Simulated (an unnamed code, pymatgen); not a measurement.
# Powder patterns of Cs3Tl with pymatgen

Aim: the powder lines of Cs3Tl, from the structure by a short script. A made-up structure: cell and coordinates come from a PBE relaxation of a made-up starting structure.

Library: pymatgen 2026.9.24; kinematic powder neutron diffraction, constant wavelength, bound coherent scattering lengths of natural elements, Lorentz factor 1/(sin² θ cos θ), nuclear scattering alone.

## Run 1: neutrons of λ = 1.1545 Å

File run.py:

```python
from pymatgen.analysis.diffraction.neutron import NDCalculator
from pymatgen.core import Lattice, Structure

s = Structure.from_spacegroup(
    "P6_3/mmc", Lattice.hexagonal(9.7515, 7.18526),
    ["Tl", "Cs"],
    [[2/3, 1/3, 0.25],
     [0.36335, 0.18167, 0.75]], tol=1e-3)
print(s.composition.formula, "|", len(s), "sites | density %.3f g/cm^3" % s.density)
calc = NDCalculator(wavelength=1.1545, debye_waller_factors={"Tl": 1.06, "Cs": 0.95})
pat = calc.get_pattern(s, two_theta_range=(2, 30))
rows = sorted(zip(pat.y, pat.x, pat.d_hkls, pat.hkls), key=lambda r: -r[0])[:25]
print("the strongest lines\n     I   2theta       d  hkl")
for i, tt, d, hkls in rows:
    print("%6.1f %8.3f %7.4f  " % (i, tt, d) + " ".join("(" + " ".join(map(str, h["hkl"])) + ")x%d" % h["multiplicity"] for h in hkls))
```

```console
$ python run.py
```

```text
Cs6 Tl2 | 8 sites | density 3.385 g/cm^3
the strongest lines
     I   2theta       d  hkl
 100.0   18.247  3.6404  (2 0 -2 1)x12
  26.5   27.394  2.4379  (4 -2 -2 0)x6
  22.7   15.715  4.2225  (2 0 -2 0)x6
  22.7   18.492  3.5926  (0 0 0 2)x2
  18.6   24.358  2.7363  (2 0 -2 2)x12
   7.3   22.827  2.9170  (3 -1 -2 1)x24
   7.2    7.839  8.4450  (1 0 -1 0)x6
   4.0   25.446  2.6210  (3 0 -3 1)x12
   2.9   13.599  4.8758  (2 -1 -1 0)x6
   2.1   20.112  3.3059  (1 0 -1 2)x12
   2.0   23.025  2.8923  (2 -1 -1 2)x12
   1.7   12.110  5.4725  (1 0 -1 1)x12
   1.5   28.535  2.3422  (4 -1 -3 0)x12
   0.6   23.666  2.8150  (3 0 -3 0)x6
   0.5   27.999  2.3862  (3 -1 -2 2)x24
   0.5   20.838  3.1919  (3 -1 -2 0)x12
   0.3   29.017  2.3042  (1 0 -1 3)x12
```

Time and hardware: 1.5 s on 4 threads of Arm Neoverse V1, on a shared host, peak memory 0.18 GiB.

17 lines are printed; the strongest is 201 at 18.25° (d = 3.640 Å).

**Reading.** The cell of run 1 is hexagonal, P6_3/mmc. In the true structure no condition holds for general hkl: the lattice is primitive. Further conditions: hhl: l=2n (conditions on zones mark glide planes, those on rows screw axes). Absences alone leave P31c, P-31c, P6_3mc, P-62c and P6_3/mmc; intensities must choose among them. pymatgen writes hexagonal indices with four numbers and prints one member of each family of equal d, which need not be the member that the centring allows; its multiplicities count absent members too.

[Logs are printed without paths, hosts, clocks, repeated set-up lines and the standing remarks that a program may print on its own settings, such as how far it seeks lower states.]

[A formula made up here can match a known compound.]
